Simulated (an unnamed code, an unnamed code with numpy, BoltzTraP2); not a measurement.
# CdGeS2 (invented, alpha-NaFeO2 type): Seebeck coefficient, 300 K against p-type doping, fitted and tested on a withheld row

System: CdGeS2 (invented, alpha-NaFeO2 type), 1 Cd, 1 Ge and 2 S in the cell, space group R-3m. Cell as run: a = 6.647, b = 6.647, c = 6.647 Å, angles 34.1, 34.1, 34.1°, 4 atoms. From the study “CdGeS2 (invented, alpha-NaFeO2 type): band edges, effective masses and transport”.

Method: DFT PBE, scalar-relativistic, plane waves, PAW (unnamed code). Settings shared by all rows: cutoff 420 eV. A second conduction valley lies only 0.012 eV higher, about kT at 300 K or less and within the error of the functional, so it shares the electrons and the place of the minimum is not settled. Semilocal functionals usually give gaps that are too small, and light masses that are too light along with them. Spin–orbit coupling is left out, which can shift and split bands of the heavier elements. The structure was built on a prototype and is not known to exist; its stability against other structures was not tested.

Boltzmann transport in rigid bands with a constant relaxation time, without phonon drag. Mean of the diagonal.

The table, with one value held back:

```csv
p-type doping (cm⁻³),"Seebeck coefficient, 300 K (μV/K)"
1.000e17,831.0
1.000e18,634.1
3.000e18,539.6
1.000e19,?
3.000e19,343.4
1.000e20,244.7
3.000e20,162.2
1.000e21,91.0
```

Q: What Seebeck coefficient, 300 K should the row at p-type doping = 1.000e19 cm⁻³ hold? Fit a suitable law to the other rows.

**Law.** For a non-degenerate semiconductor the Seebeck coefficient moves by (k/e) ln 10 = 198 μV/K for each decade of carriers, a straight line in log10 n. Only rows with |S| over 200 μV/K (a picked bound, near the onset of degeneracy) and past any maximum of |S| are used. In symbols, S = c0 + c1 log10 n, with Seebeck coefficient, 300 K in μV/K.

**Fit.** Least squares on 5 rows: the means are 18.5908 for log10 n and 518.56 for the value; the sums about the means are Sxx = 5.66383 and Sxy = -1108.84. So c1 = Sxy/Sxx = -195.775 and c0 = 518.56 − c1 × 18.5908 = 4158.17.

```csv
p-type doping (cm⁻³),log10 n,computed,fit,computed − fit
1.000e17,17,831.0,829.99,1.01
1.000e18,18,634.1,634.22,-0.12
3.000e18,18.477,539.6,540.84,-1.24
3.000e19,19.477,343.4,345.06,-1.66
1.000e20,20,244.7,242.67,2.03
```

The slope is -196 μV/K a decade, 99 % of the non-degenerate 198.

**Prediction.** At p-type doping = 1.000e19 cm⁻³, log10 n = 19, so the law predicts 438.45 μV/K. The computed value is 436.5 μV/K, 1.95 below the prediction (0.4 % of it). The row lies between fitted rows, so this is an interpolation. The miss is 1.4 times the rms residual of the fit, 1.37.

Wall times in the study that this comes from, which may hold more runs than are used here (unnamed code, PBE, CdGeS2, 4 atoms, cutoff 420 eV), all on 2 threads of AMD EPYC 9R45 (Zen 5), shared host:

| run | k-mesh | dense mesh | runs | wall time |
| --- | --- | --- | --- | --- |
| SCF | 6×6×6 | – | 1 | 0.65 s |
| cell relaxation | 12×12×12 | – | 2 | 12 to 17 s each |
| SCF, dense-mesh levels and bands, from a saved state | 12×12×12 | 18×18×18 | 1 | 9.9 s |
| SCF and states at listed k-points, from a saved state | 12×12×12 | – | 3 | 4.1 to 6.3 s each |

[Launcher and loader lines and one remark on files are left out of these logs.]

[Logs are printed without paths, hosts, clocks, repeated set-up lines and the standing remarks that a program may print on its own settings, such as how far it seeks lower states.]

[Hosts, paths, dates, database ids (printed as entryN), source tags and the programs' standing remarks are cut or masked in the printed files.]
